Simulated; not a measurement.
# Simulated STM of Pt(100)-p(2x2)-S, hollow site, part 2 of 3

What would an STM show on Pt(100)-p(2x2)-S, hollow site at several biases?

Plane-wave DFT, PBE-D3(BJ), built-in PAW (the session's first sound run).

So far. Step 2 (Relaxing the slab): The work function of the upper face is 5.30 eV.

### 3. Images and spectra

This step: plane-wave DFT, PBE-D3(BJ), built-in PAW; Tersoff-Hamann images.

In the Tersoff-Hamann model the current follows the density of the states between the Fermi level and the bias, at the tip's place. That density is a faint tail, so the mesh is dense, empty bands are added and converged tightly, and narrow windows give the spectrum.

Input file input.yaml:

```yaml
crystal:
  lattice:
    - [5.5437171645, 0.0, 0.0]
    - [0.0, 5.5437171645, 0.0]
    - [0.0, 0.0, 24.3628432149]
  atoms:
    - { symbol: Pt, position: [0.25, 0.25, 0.3488919551] }
    - { symbol: Pt, position: [0.25, 0.75, 0.3488919551] }
    - { symbol: Pt, position: [0.75, 0.25, 0.3488919551] }
    - { symbol: Pt, position: [0.75, 0.75, 0.3488919551] }
    - { symbol: Pt, position: [0.0, 0.0, 0.4293423353] }
    - { symbol: Pt, position: [0.0, 0.5, 0.4293423353] }
    - { symbol: Pt, position: [0.5, 0.0, 0.4293423353] }
    - { symbol: Pt, position: [0.5, 0.5, 0.4293423353] }
    - { symbol: Pt, position: [0.25, 0.25, 0.5083802216] }
    - { symbol: Pt, position: [0.25, 0.75, 0.5100695284] }
    - { symbol: Pt, position: [0.75, 0.25, 0.5100695284] }
    - { symbol: Pt, position: [0.75, 0.75, 0.5136871089] }
    - { symbol: Pt, position: [-0.0035475409, -0.0035475409, 0.5935920424] }
    - { symbol: Pt, position: [-0.0035475409, 0.5035475409, 0.5935920424] }
    - { symbol: Pt, position: [0.5035475409, -0.0035475409, 0.5935920424] }
    - { symbol: Pt, position: [0.5035475409, 0.5035475409, 0.5935920424] }
    - { symbol: S, position: [0.25, 0.25, 0.6454490021] }
kpoints:
  mp_grid: { grid: [12, 12, 1] }
hamiltonian:
  xc: pbe
  dispersion: d3bj
scf:
  occupations: { method: fermi_dirac, width: 0.05 }
  convergence: { dr2_threshold: 1.0e-09 }
  n_extra_bands: 33
efield:
  axis: 3
  dipole_correction: true
  ramp_position: 0.97
  ramp_width: 0.06
output:
  band_densities:
    - { e_range: [-0.2, 0] }
    - { e_range: [-0.7, 0] }
    - { e_range: [-1.5, 0] }
    - { e_range: [0, 0.2] }
    - { e_range: [0, 0.7] }
    - { e_range: [0, 1.5] }
    - { e_range: [-2.0, -1.8] }
    - { e_range: [-1.8, -1.6] }
    - { e_range: [-1.6, -1.4] }
    - { e_range: [-1.4, -1.2] }
    - { e_range: [-1.2, -1.0] }
    - { e_range: [-1.0, -0.8] }
    - { e_range: [-0.8, -0.6] }
    - { e_range: [-0.6, -0.4] }
    - { e_range: [-0.4, -0.2] }
    - { e_range: [0.2, 0.4] }
    - { e_range: [0.4, 0.6] }
    - { e_range: [0.6, 0.8] }
    - { e_range: [0.8, 1.0] }
    - { e_range: [1.0, 1.2] }
    - { e_range: [1.2, 1.4] }
    - { e_range: [1.4, 1.6] }
    - { e_range: [1.6, 1.8] }
    - { e_range: [1.8, 2.0] }
  band_residual_tolerance: 0.0001
  dos: { projected: true, e_range: [-5, 4] }
  write_potential: true
  write_density: true
  volumetric_format: npy
```

The run is started by

```console
$ dft run input.yaml --threads 8 --pin off --max-ram 12288MiB --backend cpu --events-out ev --progress --plain --runs-dir out
```

Numbers of over 12 decimals in the logs are rounded to 6 here.

The program printed:

```text
[...]
Crystal: 17 atoms, lattice volume = 748.738 Å³
Basis set: ecut = 420 eV, 14669 PW (Γ)
Bands: 180, of which v1, the nominal top of the filled ones, is band 147 counted from 1 (146 counted from 0)
Symmetry: 8 space group operations
[...]
k-points: 28 of 144
[...]
SCF iter   1: F=—  HF=-201275.326927 eV  |F-HF|=—  |Δ(HF+E_count)|=         —  Δρ=1.14e-2  dr2=1.53e1  ethr=1.77e-3  p=-0.039 e·Å  D=-9.36e-3 V/Å  ΔV_dip=0.23 eV  dr2_dipole=5.79e0  V_vac-E_F(+/−)=5.32/5.10 eV  ⟨swp⟩=7.7  Hψ=21385  notcnv=0  defer=378
[...]
SCF iter  15: F=-201275.081156 eV  HF=-201275.081156 eV  |F-HF|=8.73e-11  |Δ(HF+E_count)|=   2.50e-9  Δρ=1.95e-7  dr2=6.50e-10  ethr=1.00e-12  p=0.064 e·Å  D=1.55e-2 V/Å  ΔV_dip=-0.38 eV  dr2_dipole=2.84e-11  V_vac-E_F(+/−)=5.30/5.67 eV  ⟨swp⟩=22.0  Hψ=23475  notcnv=0
SCF 1 converged in 15 iterations: F = -201275.081156 eV  dr2 = 6.50e-10
[...]
WARN: The output density's exchange-correlation potential varies sharply where the density is thin. Do not read a vacuum level from v_tot or v_xc, or from such a field of the output density. On a cell that repeats whose density bears no net charge and no dipole along the vacuum's axis use v_es (v_loc + v_h of the components); under efield.dipole_correction with no amplitude use v_es + v_field, which holds any externa [...]
SCF converged after 15 iterations
Free energy (F): -201275.081156 eV
[...]
Internal energy: -201274.834051 eV  (E = F + TS)
E sigma→0 (E₀):  -201274.957604 eV
Entropy (-TS):   -0.247105 eV (-14.536 meV/atom)
Fermi energy:    4.104335 eV
Dipole field:    D = 0.015493 V/Å  (p = 0.064108 e·Å, saw-weighted, corrected)
Work function:   Φ+ = 5.2963 eV   Φ− = 5.6738 eV
[...]
--- Band table (eV; the first three rows and the last of 28) ---
  k-point 0: bands = [... 143 lower, 4.1299, 4.1941, 4.4014, 4.4014, 4.6022, 4.6470, 4.6819, 4.8433, ... 29 higher]
  k-point 1: bands = [... 143 lower, 4.1575, 4.2249, 4.3699, 4.4787, 4.5624, 4.6052, 4.6217, 4.7525, ... 29 higher]
  k-point 2: bands = [... 143 lower, 4.0705, 4.0773, 4.1960, 4.3238, 4.3710, 4.4950, 4.5606, 4.6523, ... 29 higher]
  k-point 27: bands = [... 143 lower, 3.1493, 3.3752, 3.6760, 3.6760, 4.1208, 4.1640, 4.1691, 4.1931, ... 29 higher]
--- Band densities, each state counted as filled ---
  window                                       electrons  max residual (eV)  cut levels
  e_range: [-0.2, 0]                            5.444444             2.9e-6           0
  e_range: [-0.7, 0]                           18.027778             2.9e-6           0
  e_range: [-1.5, 0]                           39.777778             2.9e-6           0
  e_range: [0, 0.2]                             5.263889             2.1e-5           0
  e_range: [0, 0.7]                            10.888889             2.1e-5           0
  e_range: [0, 1.5]                            15.597222             2.1e-5           0
  e_range: [-2, -1.8]                           4.916667             1.8e-6           0
  e_range: [-1.8, -1.6]                         4.416667             1.9e-6           0
  e_range: [-1.6, -1.4]                         5.375000             2.1e-6           0
  e_range: [-1.4, -1.2]                         5.694444             2.1e-6           0
  e_range: [-1.2, -1]                           5.083333             1.9e-6           0
  e_range: [-1, -0.8]                           5.833333             2.0e-6           0
  e_range: [-0.8, -0.6]                         4.944444             2.1e-6           0
  e_range: [-0.6, -0.4]                         5.319444             2.1e-6           0
  e_range: [-0.4, -0.2]                         4.902778             2.2e-6           0
  e_range: [0.2, 0.4]                           3.083333             1.8e-5           0
  e_range: [0.4, 0.6]                           1.652778             2.0e-5           0
  e_range: [0.6, 0.8]                           1.541667             1.3e-5           0
  e_range: [0.8, 1]                             1.513889             9.4e-6           0
  e_range: [1, 1.2]                             1.125000             8.4e-6           0
  e_range: [1.2, 1.4]                           0.805556             7.2e-6           0
  e_range: [1.4, 1.6]                           0.972222             1.1e-5           0
  e_range: [1.6, 1.8]                           1.208333             8.6e-6           0
  e_range: [1.8, 2]                             1.263889             3.5e-5           0
```

It took 96 s on 8 threads of Arm Neoverse V2, shared host; peak memory 6.9 GiB; 13 min of CPU time.

This step gave:

```yaml
energy_at_zero_smearing: -201274.9576 eV
work_function_upper_face: 5.296 eV
work_function_lower_face: 5.674 eV
dipole_along_the_normal: 0.06411 e·Å
decay_constant_at_minus_0p2_v: 1.365 Å⁻¹
decay_constant_at_minus_0p7_v: 1.398 Å⁻¹
decay_constant_at_minus_1p5_v: 1.420 Å⁻¹
decay_constant_at_plus_0p2_v: 1.314 Å⁻¹
decay_constant_at_plus_0p7_v: 1.251 Å⁻¹
decay_constant_at_plus_1p5_v: 1.216 Å⁻¹
step_between_the_vacuum_levels: -0.3775 eV
```

Tip height over the top atom over a1 and a2. Constant current at the density 1.321e-05 e/Å^3, sample bias +0.2 V.

Ten even steps from '_' (1.91 Å) to '@' (3.02 Å):
```
----==============----::::::::::::::::::
::::::::------::::::::::::::::::::::::::
::::..............::::::::::::::::::::::
::....__________....::::::::::::::::::::
::....__________....::::::::::::::::::::
::....__________....::::::::::::::::::::
::::..............::::::::::::::::::::::
::::::::------::::::::::::::::::::::::::
----==============----::::::::::::::::::
--==++**********++==----::::::::::::::--
==++**##########**++==--::::......::::--
++**##%%%%%%%%%%##**++==::..........::==
**##%%%%@@@@@@%%%%##**==::..______..::==
**##%%@@@@@@@@@@%%##**==--..______..--==
**##%%@@@@@@@@@@%%##**==--..______..--==
**##%%@@@@@@@@@@%%##**==--..______..--==
**##%%%%@@@@@@%%%%##**==::..______..::==
++**##%%%%%%%%%%##**++==::..........::==
==++**##########**++==--::::......::::--
--==++**********++==----::::::::::::::--
```
Columns: a1 from 0 to 0.95; rows upwards: a2 from 0 to 0.95.

Tip height over the top atom over a1 and a2. Constant current at the density 2.480e-07 e/Å^3, sample bias +0.2 V.

Ten even steps from '0' (3.74 Å) to '9' (4.35 Å):
```
23344444332211000112
12223332221111101111
11111111111111111111
00000000000011111110
00000000000001111100
00000000000011111110
11111111111111111111
12223332221111101111
23344444332211000112
34556665543211000112
45677777654321000123
56788888765321000123
57889998875421000124
67899999876431000134
67899999876431000134
67899999876431000134
57889998875421000124
56788888765321000123
45677777654321000123
34556665543211000112
```
Columns: a1 from 0 to 0.95; rows upwards: a2 from 0 to 0.95.

Tip height over the top atom over a1 and a2. Constant current at the density 1.344e-04 e/Å^3, sample bias +1.5 V.

Ten even steps from '0' (1.98 Å) to '9' (2.97 Å):
```
33445554433322222223
23333333332222222222
22211111222222222222
11100000111222222222
11100000111222222222
11100000111222222222
22211111222222222222
23333333332222222222
33445554433322222223
45566666554322111223
56677777665332111233
56788888765432111234
67889998876431000134
67899999876531000135
67899999876531000135
67899999876531000135
67889998876431000134
56788888765432111234
56677777665332111233
45566666554322111223
```
Columns: a1 from 0 to 0.95; rows upwards: a2 from 0 to 0.95.

Tip height over the top atom over a1 and a2. Constant current at the density 6.410e-07 e/Å^3, sample bias -0.7 V.

Ten even steps from '_' (3.71 Å) to '@' (4.37 Å):
```
::----==========----::::..............::
::::::::::::::::::::::..................
........................................
....______________......................
..__________________....................
....______________......................
........................................
::::::::::::::::::::::..................
::----==========----::::..............::
--==++++******++++==--::::..........::::
==++****######****++==--::....__....::--
++**####%%%%%%####**++--::..______..::--
++**##%%@@@@@@%%##**++==::..______..::==
**##%%@@@@@@@@@@%%##**==::..______..::==
**##%%@@@@@@@@@@%%##**==::..______..::==
**##%%@@@@@@@@@@%%##**==::..______..::==
++**##%%@@@@@@%%##**++==::..______..::==
++**####%%%%%%####**++--::..______..::--
==++****######****++==--::....__....::--
--==++++******++++==--::::..........::::
```
Columns: a1 from 0 to 0.95; rows upwards: a2 from 0 to 0.95.

Density over a1 and a2. Constant height 4 Å over the top atom, sample bias +0.7 V.

Values in units of 1e-6 e/Å³, 12 rows by 16 columns, each cell a mean:
```
1.1 1.3 1.4 1.5 1.5 1.5 1.4 1.2 1.1 0.9 0.8 0.8 0.8 0.8 0.9 1.0
0.9 1.0 1.1 1.1 1.1 1.1 1.1 1.0 0.9 0.8 0.8 0.7 0.7 0.7 0.8 0.8
0.8 0.9 0.9 0.9 1.0 0.9 0.9 0.9 0.8 0.8 0.7 0.7 0.7 0.7 0.7 0.8
0.9 0.9 1.0 1.0 1.0 1.0 1.0 0.9 0.8 0.8 0.7 0.7 0.7 0.7 0.7 0.8
1.0 1.2 1.3 1.3 1.4 1.3 1.2 1.1 1.0 0.9 0.8 0.8 0.7 0.8 0.8 0.9
1.3 1.5 1.7 1.9 1.9 1.9 1.7 1.5 1.2 1.0 0.9 0.8 0.8 0.8 0.9 1.1
1.7 2.1 2.4 2.7 2.8 2.6 2.4 2.0 1.6 1.3 1.0 0.9 0.9 0.9 1.1 1.3
2.0 2.5 3.0 3.3 3.5 3.3 2.9 2.4 1.9 1.4 1.1 1.0 0.9 1.0 1.2 1.5
2.2 2.8 3.3 3.7 3.8 3.6 3.2 2.7 2.0 1.5 1.2 1.0 0.9 1.0 1.3 1.6
2.1 2.6 3.2 3.5 3.7 3.5 3.1 2.6 1.9 1.5 1.2 1.0 0.9 1.0 1.2 1.6
1.8 2.3 2.7 2.9 3.1 2.9 2.6 2.2 1.7 1.3 1.1 0.9 0.9 1.0 1.1 1.4
1.5 1.8 2.0 2.2 2.3 2.2 2.0 1.7 1.4 1.1 1.0 0.9 0.8 0.9 1.0 1.2
```
Columns: a1 from 0 to 0.95; rows upwards: a2 from 0 to 0.95.

Table of local density of states 4 A over the top atom by energy, zero at the Fermi level; values in e/(Å³ eV):

| energy (eV) | mean over the cell | over S (atom 17) | over Pt (atom 13) |
| --- | --- | --- | --- |
| -1.90 | 4.5e-7 | 1.2e-6 | 4.2e-7 |
| -1.70 | 5.8e-7 | 1.6e-6 | 5.2e-7 |
| -1.50 | 9.9e-7 | 2.8e-6 | 8.9e-7 |
| -1.30 | 7.4e-7 | 2.1e-6 | 6.4e-7 |
| -1.10 | 5.9e-7 | 1.8e-6 | 5.0e-7 |
| -0.90 | 1.2e-6 | 4.3e-6 | 1.0e-6 |
| -0.70 | 1.1e-6 | 3.8e-6 | 9.6e-7 |
| -0.50 | 9.3e-7 | 2.5e-6 | 8.6e-7 |
| -0.30 | 8.1e-7 | 2.7e-6 | 6.8e-7 |
| -0.10 | 1.1e-6 | 3.7e-6 | 9.2e-7 |
| 0.10 | 1.2e-6 | 3.4e-6 | 1.1e-6 |
| 0.30 | 1.8e-6 | 3.9e-6 | 1.7e-6 |
| 0.50 | 2.7e-6 | 7.9e-6 | 2.4e-6 |
| 0.70 | 2.6e-6 | 6.6e-6 | 2.4e-6 |
| 0.90 | 2.6e-6 | 5.8e-6 | 2.6e-6 |
| 1.10 | 1.5e-6 | 2.6e-6 | 1.4e-6 |
| 1.30 | 1.5e-6 | 4.6e-6 | 1.3e-6 |
| 1.50 | 4.2e-6 | 7.0e-6 | 4.1e-6 |
| 1.70 | 6.4e-6 | 1.7e-5 | 6.0e-6 |
| 1.90 | 4.9e-6 | 8.5e-6 | 4.9e-6 |

States from -1.5 to 0 eV. Planar mean of the window's density against height over the top atom:

| height over the top atom (Å) | planar mean of the window's density (e/Å³) |
| --- | --- |
| 1.50 | 0.00177 |
| 1.75 | 8.7e-4 |
| 2.00 | 4.3e-4 |
| 2.25 | 2.1e-4 |
| 2.50 | 1.0e-4 |
| 2.75 | 5.0e-5 |
| 3.00 | 2.4e-5 |
| 3.25 | 1.2e-5 |
| 3.50 | 5.8e-6 |
| 3.75 | 2.9e-6 |
| 4.00 | 1.4e-6 |
| 4.25 | 6.9e-7 |
| 4.50 | 3.4e-7 |
| 4.75 | 1.7e-7 |
| 5.00 | 8.4e-8 |
| 5.25 | 4.2e-8 |
| 5.50 | 2.1e-8 |
| 5.75 | 1.0e-8 |
| 6.00 | 5.3e-9 |
| 6.25 | 2.7e-9 |
| 6.50 | 1.3e-9 |
| 6.75 | 6.8e-10 |
| 7.00 | 3.5e-10 |

Projected DOS per atom over height of the atomic layer and energy from the Fermi level. Layers: Pt4 Pt4 Pt4 Pt4 S from below.

Values in states/eV, 22 rows by 5 columns, each cell a mean:
```
0.14 0.16 0.18 0.23 0.19
0.13 0.15 0.16 0.21 0.19
0.16 0.19 0.18 0.22 0.20
0.21 0.22 0.20 0.24 0.37
0.20 0.28 0.19 0.24 0.31
0.25 0.23 0.27 0.26 0.43
0.20 0.23 0.19 0.20 0.23
0.41 0.29 0.32 0.49 0.69
0.55 0.50 0.57 0.56 0.54
1.91 1.90 1.62 0.97 0.45
1.47 1.66 1.62 1.15 0.31
2.20 1.33 1.25 1.61 0.32
2.30 1.15 1.36 1.75 0.30
1.92 1.05 1.28 1.93 0.32
1.98 1.19 1.25 1.80 0.36
2.29 1.05 1.24 1.83 0.32
1.47 0.84 0.91 1.86 0.57
2.08 2.21 2.01 1.82 0.62
1.37 1.58 1.75 1.65 0.47
1.12 1.38 1.44 1.32 0.43
1.31 1.31 1.57 1.27 0.42
0.92 1.27 1.35 1.28 0.72
```
Columns: height of the atomic layer (Å) from 8.5 to 15.7 (not evenly spaced); rows upwards: energy from the Fermi level (eV) from -4.97 to 3.92.

Band density in the ca plane at fractional y = 0.250, with atoms of Pt and S within 0.2 Å of it.

Ten steps, logarithmic in the rise over the least value, from '0' (0.00 Å⁻³) to '9' (0.17 Å⁻³), each cell a mean:
```
12344421121113454211211100000000000000000000
24677752111136887521111100000000000000000000
35898973000158999631011000000000000000000000
35789973000258999741000000000000000000000000
35898973000158999631011000000000000000000000
24677752111136887521111100000000000000000000
12343321121113444211211100000000000000000000
12222211222112332111211111000000000000000000
24565642121125676421111222210000000000000000
46888974111158998631013334421000000000000000
46899985100268999741024325531000000000000000
46899985100268999741024325531000000000000000
36888973111158998631013334421000000000000000
24555541121125676411111222210000000000000000
12222211222112332111211111000000000000000000
```
Columns run along c (16.0 Å, from fractional 0.29 to 0.95 of the cell), rows up along a (5.5 Å). Atoms in or near the plane, at fractional coordinates: Pt at (0.35, 0.25), Pt at (0.35, 0.75), Pt at (0.51, 0.25), Pt at (0.51, 0.75), S at (0.65, 0.25).

Band density in the ca plane at fractional y = 0.250, with atoms of Pt and S within 0.2 Å of it.

Values in Å⁻³, 8 rows by 16 columns, each cell a mean:
```
0.03 0.08 0.02 0.01 0.02 0.11 0.03 0.01 0.01 0.00 0.00 0.00 0.00 0.00 0.00 0.00
0.11 0.34 0.16 0.00 0.08 0.37 0.11 0.00 0.00 0.00 0.00 0.00 0.00 0.00 0.00 0.00
0.09 0.27 0.11 0.00 0.06 0.31 0.09 0.01 0.00 0.00 0.00 0.00 0.00 0.00 0.00 0.00
0.02 0.04 0.01 0.01 0.01 0.05 0.01 0.01 0.01 0.00 0.00 0.00 0.00 0.00 0.00 0.00
0.04 0.09 0.03 0.01 0.02 0.12 0.03 0.01 0.01 0.01 0.00 0.00 0.00 0.00 0.00 0.00
0.15 0.43 0.22 0.00 0.11 0.41 0.12 0.01 0.02 0.05 0.01 0.00 0.00 0.00 0.00 0.00
0.12 0.32 0.15 0.00 0.09 0.35 0.10 0.00 0.02 0.04 0.00 0.00 0.00 0.00 0.00 0.00
0.02 0.04 0.01 0.01 0.01 0.05 0.01 0.01 0.01 0.01 0.00 0.00 0.00 0.00 0.00 0.00
```
Columns run along c (16.0 Å, from fractional 0.29 to 0.95 of the cell), rows up along a (5.5 Å). Atoms in or near the plane, at fractional coordinates: Pt at (0.35, 0.25), Pt at (0.35, 0.75), Pt at (0.51, 0.25), Pt at (0.51, 0.75), S at (0.65, 0.25).

Band density in the ca plane at fractional y = 0.250, with atoms of Pt and S within 0.2 Å of it.

Ten steps, logarithmic in the rise over the least value, from '0' (0.0 Å⁻³) to '9' (1.2 Å⁻³), each cell a mean:
```
23444321222112443212222110000000000000000000
34677752111135776421222110000000000000000000
46888975101257888631111100000000000000000000
47999985200258898741111100000000000000000000
46888974101257888631111100000000000000000000
34677652111135776421222110000000000000000000
23444321222112443212222110000000000000000000
23333211222111232111221111100000000000000000
24566542122124665311112223210000000000000000
36788874111247887531112334421000000000000000
47999985200268998741013325531000000000000000
47999985200268998741013325531000000000000000
35788864111247887531112334421000000000000000
24566532122124565311111222210000000000000000
23333211222111232112221111100000000000000000
```
Columns run along c (16.0 Å, from fractional 0.29 to 0.95 of the cell), rows up along a (5.5 Å). Atoms in or near the plane, at fractional coordinates: Pt at (0.35, 0.25), Pt at (0.35, 0.75), Pt at (0.51, 0.25), Pt at (0.51, 0.75), S at (0.65, 0.25).

By hand: a state at energy E under a flat barrier decays with κ = 0.512 √(barrier in eV) Å⁻¹. For the window at +0.2 V the mean barrier is 5.30 − (+0.10) = 5.20 eV, so κ = 1.17 Å⁻¹ for states at the zone centre; the fit gives 1.31 Å⁻¹. It is larger, as for states with momentum along the surface, which decay faster.

Over the biases and setpoints the corrugation runs from 0.49 to 1.1 Å.

(Part 2 of 3 ends here.)

[Logs are printed without paths, hosts, clocks, repeated set-up lines and the standing remarks that a program may print on its own settings, such as how far it seeks lower states.]

[Hosts, paths, dates, database ids (printed as entryN), source tags and the programs' standing remarks are cut or masked in the printed files.]
